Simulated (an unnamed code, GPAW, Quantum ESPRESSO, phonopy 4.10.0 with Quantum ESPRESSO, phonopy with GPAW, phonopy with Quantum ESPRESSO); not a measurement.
## Sr3V (Fm-3m): zone-centre modes from displaced atoms

Wanted: relaxed cell and Γ modes of Sr3V (Fm-3m), from more than one program.

Main program and level: Quantum ESPRESSO 7.5; DFT PBEsol, plane waves, GBRV ultrasoft pseudopotentials (first level).

The structure was built from a prototype and need not be the compound's stable phase.

## (1) The structure

Symmetry: Fm-3m, No. 225, cubic system. Conventional cell: a = 8.820 Å, b = 8.820 Å, c = 8.820 Å, α = 90.00°, β = 90.00°, γ = 90.00°. V has 8 Sr at 3.82 Å nearest. Nearest to Sr lie 8 Sr at 3.82 Å. Nearest to Sr lie 4 V at 3.82 Å and 4 Sr at 3.82 Å. Farther neighbours are not listed.

## (2) A probe with smearing

A cheap run with smearing and empty bands tells whether the crystal has a gap, which sets the smearing width and the k meshes later on.

This step: DFT PBEsol, scalar-relativistic, plane waves, PAW; PAW set soft_1 (unnamed code).

Input file input.yaml:

```yaml
crystal:
  lattice:
    - [-4.41016932, 0.0, 4.41016932]
    - [0.0, 4.41016932, 4.41016932]
    - [-4.41016932, 4.41016932, 0.0]
  atoms:
    - { symbol: V, position: [0.0, 0.0, 0.0] }
    - { symbol: Sr, position: [0.5, 0.5, 0.5] }
    - { symbol: Sr, position: [0.75, 0.75, 0.75] }
    - { symbol: Sr, position: [0.25, 0.25, 0.25] }
kpoints:
  mp_grid: { grid: [4, 4, 4] }
hamiltonian:
  xc: pbesol
  pseudopotentials: { kind: paw, paw: { folder: soft_1 }, xc_functional: pbe }
scf:
  occupations: { method: gaussian, width: 0.1 }
output:
  forces: true
  stress: true
  eigenvalues: true
```

On the command line:

```
$ dft run input.yaml --threads 4 --pin off --max-ram 9216MiB --backend cpu --events-out ev --progress --plain --runs-dir out
```

Numbers of over 12 decimals in the logs are rounded to 6 here.

The program printed:

```text
Engine: dft, aarch64-unknown-linux-gnu
Pseudopotentials: kind: paw
Pseudopotential: V, paw, valence charge 13, recommended cutoff 420 eV (normal), soft_1/V.paw
Pseudopotential: Sr, paw, valence charge 10, recommended cutoff 420 eV (normal), soft_1/Sr.paw
Functional definition: PBEsol
  exchange = pbesol_x
  correlation = pbesol_c
Crystal: 4 atoms, lattice volume = 171.552 Å³
Basis set: ecut = 420 eV, 3383 PW (Γ), exchange–correlation on 90×90×90 points (8 copies of the dense FFT grid, shifted against one another)
Bands: 26, of which v1, the nominal top of the filled ones, is band 22 counted from 1 (21 counted from 0)
Symmetry: 48 space group operations
Space group: Fm-3m (ITA 225), of the structure as read, at distance tolerance 5.6e-5 Å
k-points: 8 of 64
Non-local potential: V, projectors of the file, l = 0: 3, l = 1: 2, l = 2: 3, l = 3: 1
Non-local potential: Sr, projectors of the file, l = 0: 3, l = 1: 2, l = 2: 2
[...]
E_smearing   = -0.093143  (= −TS)
  E_closure    = 0.000000  (closes the sum)
  Σ components = -13357.826944   (vs F -13357.826944, Δ=0.00e0)
--- Forces (eV/Å), atoms counted from 1 ---
  atom   1  V      0.00000000     0.00000000     0.00000000
  atom   2  Sr     0.00000000     0.00000000    -0.00000000
  atom   3  Sr     0.00000000    -0.00000000     0.00000000
  atom   4  Sr     0.00000000     0.00000000     0.00000000
  max |Σ_I F_I| component: 2.78e-17 eV/Å
--- Stress (GPa, compression-positive) ---
       -2.739017      -0.000000       0.000000
       -0.000000      -2.739017       0.000000
        0.000000       0.000000      -2.739017
  P = ⅓ Tr σ = -2.7390 GPa (-27.390 kbar)
--- Band table (eV; the first three rows and the last of 8) ---
  k-point 0: bands = [... 18 lower, 5.4745, 5.8851, 5.8851, 5.8851, 6.2859, 6.2859, 6.2859, 7.4289]
  k-point 1: bands = [... 18 lower, 5.6187, 5.6187, 5.7931, 5.9293, 5.9293, 6.2336, 6.2336, 7.3679]
  k-point 2: bands = [... 18 lower, 5.8119, 5.8119, 5.8608, 6.0566, 6.0566, 6.0675, 6.0675, 6.8652]
  k-point 7: bands = [... 18 lower, 4.6713, 4.7530, 6.0052, 6.0996, 6.1410, 6.1410, 6.2535, 7.1786]
[key lines of the parts left out:]
SCF converged after 11 iterations
Free energy (F): -13357.826944 eV
Fermi energy:    5.995743 eV
```

Wall time 0.84 s (4 threads of Arm Neoverse V2, shared host); peak memory 0.44 GiB.

Numbers from this step:

```yaml
pressure: -2.739 GPa
volume_per_atom: 42.89 Å³
gap_on_the_k_mesh: 0 eV
```

No gap opens on this mesh, so smearing is kept; the start stands at -2.7 GPa.

## (3) Relaxing the cell, Quantum ESPRESSO PBEsol

A level has its own equilibrium cell, which is sought here; levels that aren't relaxed below take the first one's cell. Plane waves with GBRV ultrasoft potentials: the basis doesn't move with the atoms and converges with the cutoff.

This step: DFT PBEsol, plane waves, GBRV ultrasoft pseudopotentials (Quantum ESPRESSO 7.5).

Input file relax.py:

```python
import os
import numpy as np
from ase.io import read, write
from ase.calculators.espresso import Espresso, EspressoProfile
from ase.constraints import FixSymmetry
from ase.optimize import BFGS
from ase.filters import FrechetCellFilter

def calculator(label):
    return Espresso(profile=EspressoProfile(command='mpirun -n 4 pw.x -nk 4', pseudo_dir=os.path.abspath('pseudo')), directory=label,
                    pseudopotentials={'V': 'V.upf', 'Sr': 'Sr.upf'}, kpts=(8, 8, 8),
                    input_data=dict(ecutwfc=54.0, ecutrho=324.0, occupations='smearing', smearing='fd', degauss=0.00735, conv_thr=1e-10,
                                    mixing_beta=0.7, electron_maxstep=200, tprnfor=True, tstress=True, disk_io='none'))

atoms = read('POSCAR')
atoms.set_constraint(FixSymmetry(atoms, symprec=1e-3))
atoms.calc = calculator('relax')
opt = BFGS(FrechetCellFilter(atoms), trajectory='relax.traj')
if not opt.run(fmax=0.002, steps=80):
    raise RuntimeError('relaxation not converged')
print('cell', atoms.cell.cellpar().round(4), 'volume per atom', round(atoms.get_volume() / len(atoms), 4))
```

Input file POSCAR:

```
V  Sr
 1.0000000000000000
    -4.4101693199999996    0.0000000000000000    4.4101693199999996
     0.0000000000000000    4.4101693199999996    4.4101693199999996
    -4.4101693199999996    4.4101693199999996    0.0000000000000000
 V   Sr 
   1   3
Direct
 -0.0000000000000000  0.0000000000000000 -0.0000000000000000
  0.5000000000000000  0.5000000000000000  0.5000000000000000
  0.7500000000000000  0.7500000000000000  0.7500000000000000
  0.2500000000000000  0.2500000000000000  0.2500000000000000
```

On the command line:

```
$ python relax.py
```

The program printed:

```text
[clock times left out]
Step          Energy          fmax
BFGS:    0    -4828.237164        0.702581
BFGS:    1    -4828.257926        0.677146
BFGS:    2    -4828.499816        0.110234
BFGS:    3    -4828.505377        0.014180
BFGS:    4    -4828.505481        0.000262
cell [ 5.8671  5.8671  5.8671 60.     60.     60.    ] volume per atom 35.7025
```

Step by step:

| step | energy less that of the first step (eV) | volume (Å³) |
| --- | --- | --- |
| 1 | 0.0000 | 171.55 |
| 2 | -0.0208 | 170.27 |
| 3 | -0.2627 | 146.55 |
| 4 | -0.2682 | 142.34 |
| 5 | -0.2683 | 142.81 |

| conventional cell, symmetrised | before | after | change |
| --- | --- | --- | --- |
| a (Å) | 8.820 | 8.297 | -5.9 % |
| b (Å) | 8.820 | 8.297 | -5.9 % |
| c (Å) | 8.820 | 8.297 | -5.9 % |
| volume (Å³/atom) | 42.89 | 35.70 | -16.8 % |

The relaxed structure:

```xyz
4
Lattice="-4.1487 0.0000 4.1487 0.0000 4.1487 4.1487 -4.1487 4.1487 0.0000" Properties=species:S:1:pos:R:3 pbc="T T T"
V     0.0000    0.0000    0.0000
Sr   -4.1487    4.1487    4.1487
Sr   -6.2230    6.2230    6.2230
Sr   -2.0743    2.0743    2.0743
```

Worked out from the results:

* volume per atom: 35.70 Å³

The cutoff is raised for this step, since the stress converges more slowly than the forces and a low one would shrink the cell.

## (4) Displaced cells, Quantum ESPRESSO PBEsol (own cell)

At the zone centre all cells move alike, so single atoms of the unit cell are moved, by 0.03 Å along the few directions that symmetry leaves unlike.

Input file forces.py:

```python
import os
import numpy as np
from ase.io import read, write
from ase.calculators.espresso import Espresso, EspressoProfile
from glob import glob

def calculator(label):
    return Espresso(profile=EspressoProfile(command='mpirun -n 4 pw.x -nk 4', pseudo_dir=os.path.abspath('pseudo')), directory=label,
                    pseudopotentials={'V': 'V.upf', 'Sr': 'Sr.upf'}, kpts=(8, 8, 8),
                    input_data=dict(ecutwfc=40.0, ecutrho=240.0, occupations='smearing', smearing='fd', degauss=0.00735, conv_thr=1e-10,
                                    mixing_beta=0.7, electron_maxstep=200, tprnfor=True, tstress=False, disk_io='none'))

forces = []
for name in sorted(glob('POSCAR-*')):
    atoms = read(name, format='vasp')
    atoms.calc = calculator(name.replace('POSCAR', 'disp'))
    forces.append(atoms.get_forces())
    print(name, 'energy', round(atoms.get_potential_energy(), 6), 'eV  largest force', round(float(abs(forces[-1]).max()), 5), 'eV/A', flush=True)
np.save('forces.npy', np.array(forces))
```

Input file POSCAR:

```
V  Sr
 1.0000000000000000
    -4.1486774000000013    0.0000000000000000    4.1486774000000013
     0.0000000000000000    4.1486774000000013    4.1486774000000013
    -4.1486774000000013    4.1486774000000013    0.0000000000000000
 V   Sr 
   1   3
Direct
 -0.0000000000000000  0.0000000000000000 -0.0000000000000000
  0.5000000000000000  0.5000000000000000  0.5000000000000000
  0.7500000000000000  0.7500000000000000  0.7500000000000000
  0.2500000000000000  0.2500000000000000  0.2500000000000000
```

Input file displace.py:

```python
import phonopy
from phonopy.interface.calculator import read_crystal_structure, write_supercells_with_displacements

cell, info = read_crystal_structure('POSCAR', interface_mode='vasp')
ph = phonopy.Phonopy(cell, supercell_matrix=[1, 1, 1], primitive_matrix='P')
ph.generate_displacements(distance=0.03)
write_supercells_with_displacements('vasp', ph.supercell, ph.supercells_with_displacements)
ph.save('phonopy_disp.yaml')
print(len(ph.supercells_with_displacements), 'displaced supercells of', len(ph.supercell), 'atoms')
```

On the command line:

```
$ python displace.py
$ python forces.py
```

The program printed:

```text
POSCAR-001 energy -4828.500728 eV  largest force 0.02274 eV/A
POSCAR-002 energy -4828.500048 eV  largest force 0.05478 eV/A
POSCAR-003 energy -4828.499944 eV  largest force 0.05966 eV/A
```

The largest force components lie between 0.023 and 0.060 eV/Å. The forces are taken at 40 Ry, well under the cutoff of the relaxation, so they carry a larger basis error.

## (5) From forces to phonons, Quantum ESPRESSO PBEsol (own cell)

Forces over shifts give the constants, symmetry fills in the rest, and the drift of the forces is removed so that the acoustic modes vanish at Γ.

Input file phonons.py:

```python
import numpy as np
import phonopy

ph = phonopy.load('phonopy_disp.yaml', produce_fc=False, is_nac=False)
f = np.load('forces.npy')
ph.forces = f - f.mean(axis=1, keepdims=True)
ph.produce_force_constants()
ph.symmetrize_force_constants()
ph.run_qpoints([[0, 0, 0]])
print('THz', np.round(ph.qpoints.frequencies[0], 3))
ph.set_irreps([0, 0, 0], degeneracy_tolerance=0.05)
ph.show_irreps()
```

On the command line:

```
$ python phonons.py
```

The program printed:

```text
THz [-0.     0.     0.     2.094  2.094  2.094  3.074  3.074  3.074  3.769
  3.769  3.769]

-------------------------------
  Irreducible representations
-------------------------------
q-point: [0. 0. 0.]
Point group: m-3m
Point group at q-point: m-3m

Original rotation matrices:

     1         2         3         4         5         6
 --------  --------  --------  --------  --------  --------
  1  0  0  -1  0  0   1  1  1  -1 -1 -1   0  1  0   0 -1  0
  0  1  0   0 -1  0   0  0 -1   0  0  1   1  0  0  -1  0  0
  0  0  1   0  0 -1  -1  0  0   1  0  0  -1 -1 -1   1  1  1

     7         8         9        10        11        12
 --------  --------  --------  --------  --------  --------
  0  0 -1   0  0  1   0  0  1   0  0 -1  -1  0  0   1  0  0
  1  1  1  -1 -1 -1  -1 -1 -1   1  1  1   0 -1  0   0  1  0
  0 -1  0   0  1  0   1  0  0  -1  0  0   1  1  1  -1 -1 -1

    13        14        15        16        17        18
 --------  --------  --------  --------  --------  --------
 -1 -1 -1   1  1  1   0 -1  0   0  1  0   0  0  1   0  0 -1
  0  0  1   0  0 -1  -1  0  0   1  0  0   0  1  0   0 -1  0
  0  1  0   0 -1  0   0  0 -1   0  0  1  -1 -1 -1   1  1  1

    19        20        21        22        23        24
 --------  --------  --------  --------  --------  --------
 -1  0  0   1  0  0  -1 -1 -1   1  1  1   0 -1  0   0  1  0
  0  0 -1   0  0  1   1  0  0  -1  0  0   1  1  1  -1 -1 -1
  0 -1  0   0  1  0   0  0  1   0  0 -1  -1  0  0   1  0  0

    25        26        27        28        29        30
 --------  --------  --------  --------  --------  --------
  1  0  0  -1  0  0   1  1  1  -1 -1 -1   0  1  0   0 -1  0
 -1 -1 -1   1  1  1   0 -1  0   0  1  0   0  0  1   0  0 -1
  0  1  0   0 -1  0   0  0 -1   0  0  1   1  0  0  -1  0  0

    31        32        33        34        35        36
 --------  --------  --------  --------  --------  --------
  0  0 -1   0  0  1  -1 -1 -1   1  1  1   0 -1  0   0  1  0
[...]
37        38        39        40        41        42
 --------  --------  --------  --------  --------  --------
[...]
43        44        45        46        47        48
 --------  --------  --------  --------  --------  --------
[...]
Transformation matrix:

-0.500  0.000 -0.500
 0.000  0.500  0.500
 0.500  0.500  0.000

Rotation matrices after transformation matrix:

     E         i        C4        S4       C4^2       sgh
 --------  --------  --------  --------  --------  --------
[...]
C4        S4       C4^2       sgh       C2        sgd
 --------  --------  --------  --------  --------  --------
[...]
C4^2       sgh       C2        sgd       C3        S6
 --------  --------  --------  --------  --------  --------
[...]
C2        sgd       C3        S6        C4        S4
 --------  --------  --------  --------  --------  --------
[...]
C3        S6        C2        sgd       C3        S6
 --------  --------  --------  --------  --------  --------
[...]
C4        S4        C3        S6        C4        S4
 --------  --------  --------  --------  --------  --------
[...]
0  1  0   0 -1  0   0  0  1   0  0 -1   0  0  1   0  0 -1
  1  0  0  -1  0  0   1  0  0  -1  0  0   0 -1  0   0  1  0

    C3        S6        C2        sgd       C3        S6
 --------  --------  --------  --------  --------  --------
  0 -1  0   0  1  0  -1  0  0   1  0  0   0 -1  0   0  1  0
  0  0  1   0  0 -1   0  0  1   0  0 -1   0  0 -1   0  0  1
 -1  0  0   1  0  0   0  1  0   0 -1  0   1  0  0  -1  0  0

    C2        sgd       C3        S6        C4        S4
 --------  --------  --------  --------  --------  --------
 -1  0  0   1  0  0   0  1  0   0 -1  0   1  0  0  -1  0  0
  0  0 -1   0  0  1   0  0 -1   0  0  1   0  0 -1   0  0  1
  0 -1  0   0  1  0  -1  0  0   1  0  0   0  1  0   0 -1  0

Character table:

  1 (  -0.000): T1u
    ( 3,   0.0) ( 3, 180.0) ( 1,   0.0) ( 1, 180.0) ( 1, 180.0) ( 1,   0.0)
    ( 1,   0.0) ( 1, 180.0) ( 1, 180.0) ( 1,   0.0) ( 1, 180.0) ( 1,   0.0)
    ( 1, 180.0) ( 1,   0.0) ( 1, 180.0) ( 1,   0.0) ( 0,   0.0) ( 0,   0.0)
    ( 1, 180.0) ( 1,   0.0) ( 0,   0.0) ( 0,   0.0) ( 1,   0.0) ( 1, 180.0)
    ( 0,   0.0) ( 0,   0.0) ( 1, 180.0) ( 1,   0.0) ( 0,   0.0) ( 0,   0.0)
    ( 1,   0.0) ( 1, 180.0) ( 0,   0.0) ( 0,   0.0) ( 1,   0.0) ( 1, 180.0)
    ( 0,   0.0) ( 0,   0.0) ( 1, 180.0) ( 1,   0.0) ( 0,   0.0) ( 0,   0.0)
    ( 1, 180.0) ( 1,   0.0) ( 0,   0.0) ( 0,   0.0) ( 1,   0.0) ( 1, 180.0)

  4 (   2.094): T1u
    ( 3,   0.0) ( 3, 180.0) ( 1,   0.0) ( 1, 180.0) ( 1, 180.0) ( 1,   0.0)
    ( 1,   0.0) ( 1, 180.0) ( 1, 180.0) ( 1,   0.0) ( 1, 180.0) ( 1,   0.0)
    ( 1, 180.0) ( 1,   0.0) ( 1, 180.0) ( 1,   0.0) ( 0,   0.0) ( 0,   0.0)
    ( 1, 180.0) ( 1,   0.0) ( 0,   0.0) ( 0,   0.0) ( 1,   0.0) ( 1, 180.0)
    ( 0,   0.0) ( 0,   0.0) ( 1, 180.0) ( 1,   0.0) ( 0,   0.0) ( 0,   0.0)
    ( 1,   0.0) ( 1, 180.0) ( 0,   0.0) ( 0,   0.0) ( 1,   0.0) ( 1, 180.0)
    ( 0,   0.0) ( 0,   0.0) ( 1, 180.0) ( 1,   0.0) ( 0,   0.0) ( 0,   0.0)
    ( 1, 180.0) ( 1,   0.0) ( 0,   0.0) ( 0,   0.0) ( 1,   0.0) ( 1, 180.0)

  7 (   3.074): T2g
[...]
10 (   3.769): T1u
    ( 3,   0.0) ( 3, 180.0) ( 1,   0.0) ( 1, 180.0) ( 1, 180.0) ( 1,   0.0)
    ( 1,   0.0) ( 1, 180.0) ( 1, 180.0) ( 1,   0.0) ( 1, 180.0) ( 1,   0.0)
    ( 1, 180.0) ( 1,   0.0) ( 1, 180.0) ( 1,   0.0) ( 0,   0.0) ( 0,   0.0)
    ( 1, 180.0) ( 1,   0.0) ( 0,   0.0) ( 0,   0.0) ( 1,   0.0) ( 1, 180.0)
    ( 0,   0.0) ( 0,   0.0) ( 1, 180.0) ( 1,   0.0) ( 0,   0.0) ( 0,   0.0)
    ( 1,   0.0) ( 1, 180.0) ( 0,   0.0) ( 0,   0.0) ( 1,   0.0) ( 1, 180.0)
    ( 0,   0.0) ( 0,   0.0) ( 1, 180.0) ( 1,   0.0) ( 0,   0.0) ( 0,   0.0)
    ( 1, 180.0) ( 1,   0.0) ( 0,   0.0) ( 0,   0.0) ( 1,   0.0) ( 1, 180.0)
```

Worked out from the results:

| Property | Result |
| --- | --- |
| highest optical zone-centre mode (no LO-TO term) | 125.7 cm⁻¹ |
| lowest optical zone-centre mode | 69.85 cm⁻¹ |

No LO-TO term; unit eigenvectors of the mass-weighted matrix. Modes at Γ, with each element's share of the kinetic energy:

| mode | frequency (cm⁻¹) | symmetry | V % | Sr % |
| --- | --- | --- | --- | --- |
| 1 | 0.0 | T1u | 16 | 84 |
| 2 | 0.0 | T1u | 16 | 84 |
| 3 | 0.0 | T1u | 16 | 84 |
| 4 | 69.8 | T1u | 69 | 31 |
| 5 | 69.8 | T1u | 69 | 31 |
| 6 | 69.8 | T1u | 69 | 31 |
| 7 | 102.5 | T2g | 0 | 100 |
| 8 | 102.5 | T2g | 0 | 100 |
| 9 | 102.5 | T2g | 0 | 100 |
| 10 | 125.7 | T1u | 15 | 85 |
| 11 | 125.7 | T1u | 15 | 85 |
| 12 | 125.7 | T1u | 15 | 85 |

Displacements in mode 4 (69.8 cm⁻¹), the largest set to 1:
```
V1  -0.01 -0.90  1.00
Sr2  0.01  0.46 -0.51
Sr3  0.00  0.03 -0.04
Sr4  0.00  0.03 -0.04
```

Displacements in mode 8 (102.5 cm⁻¹), the largest set to 1:
```
V1   0.00  0.00  0.00
Sr2  0.00  0.00  0.00
Sr3  0.00  0.00  1.00
Sr4  0.00  0.00 -1.00
```

The lowest optical mode at Γ lies at 70 cm⁻¹.

## (6) Relaxing the cell, GPAW LDA

A level has its own equilibrium cell, which is sought here; levels that aren't relaxed below take the first one's cell. Plane waves don't move with the atoms and converge with the cutoff; the PAW setups add fixed atomic parts.

This step: DFT LDA, scalar-relativistic, plane waves, GPAW PAW setups (GPAW 26.7.0).

Input file relax.py:

```python
import os
import numpy as np
from ase.io import read, write
from gpaw import GPAW, PW, FermiDirac
from ase.constraints import FixSymmetry
from ase.optimize import BFGS
from ase.filters import FrechetCellFilter

def calculator(label):
    return GPAW(mode=PW(650), xc='LDA', kpts={'size': (10, 10, 10), 'gamma': True}, occupations=FermiDirac(0.1),
                convergence={'forces': 1e-4, 'density': 1e-7}, maxiter=200, txt=label + '.txt')

atoms = read('POSCAR')
atoms.set_constraint(FixSymmetry(atoms, symprec=1e-3))
atoms.calc = calculator('relax')
opt = BFGS(FrechetCellFilter(atoms), trajectory='relax.traj')
if not opt.run(fmax=0.002, steps=80):
    raise RuntimeError('relaxation not converged')
print('cell', atoms.cell.cellpar().round(4), 'volume per atom', round(atoms.get_volume() / len(atoms), 4))
```

POSCAR is that of step 4.

On the command line:

```
$ mpirun -n 4 gpaw python relax.py
```

The program printed:

```text
[clock times left out]
Step          Energy          fmax
BFGS:    0      -11.747430        0.254752
BFGS:    1      -11.750100        0.243143
BFGS:    2      -11.776156        0.010271
BFGS:    3      -11.776243        0.000368
cell [ 5.7556  5.7556  5.7556 60.     60.     60.    ] volume per atom 33.7048
cell [ 5.7556  5.7556  5.7556 60.     60.     60.    ] volume per atom 33.7048
cell [ 5.7556  5.7556  5.7556 60.     60.     60.    ] volume per atom 33.7048
cell [ 5.7556  5.7556  5.7556 60.     60.     60.    ] volume per atom 33.7048
```

Step by step:

| step | energy less that of the first step (eV) | volume (Å³) |
| --- | --- | --- |
| 1 | 0.0000 | 142.81 |
| 2 | -0.0027 | 142.42 |
| 3 | -0.0287 | 134.51 |
| 4 | -0.0288 | 134.82 |

```
conventional cell, symmetrised  before  after  change
                         a (Å)   8.297  8.140  -1.9 %
                         b (Å)   8.297  8.140  -1.9 %
                         c (Å)   8.297  8.140  -1.9 %
              volume (Å³/atom)   35.70  33.70  -5.6 %
```

Final coordinates:

```cif
data_structure
_symmetry_space_group_name_H-M 'P 1'
_symmetry_Int_Tables_number 1
_cell_length_a 5.7556
_cell_length_b 5.7556
_cell_length_c 5.7556
_cell_angle_alpha 60.000
_cell_angle_beta 60.000
_cell_angle_gamma 60.000
_cell_volume 134.82
loop_
_atom_site_label
_atom_site_type_symbol
_atom_site_fract_x
_atom_site_fract_y
_atom_site_fract_z
_atom_site_occupancy
V1 V 0.00000 0.00000 0.00000 1
Sr2 Sr 0.50000 0.50000 0.50000 1
Sr3 Sr 0.75000 0.75000 0.75000 1
Sr4 Sr 0.25000 0.25000 0.25000 1
```

Worked out from the results:

- volume per atom: 33.70 Å³

Its volume is 5.6 % below that of the first level. The cutoff is raised for this step, since the stress converges more slowly than the forces and a low one would shrink the cell.

(Part 1 of 2 ends here.)

[Host names and launcher messages were left out of these logs when they were recorded.]

[Logs are printed without paths, hosts, clocks, repeated set-up lines and the standing remarks that a program may print on its own settings, such as how far it seeks lower states.]

[Hosts, paths, dates, database ids (printed as entryN), source tags and the programs' standing remarks are cut or masked in the printed files.]
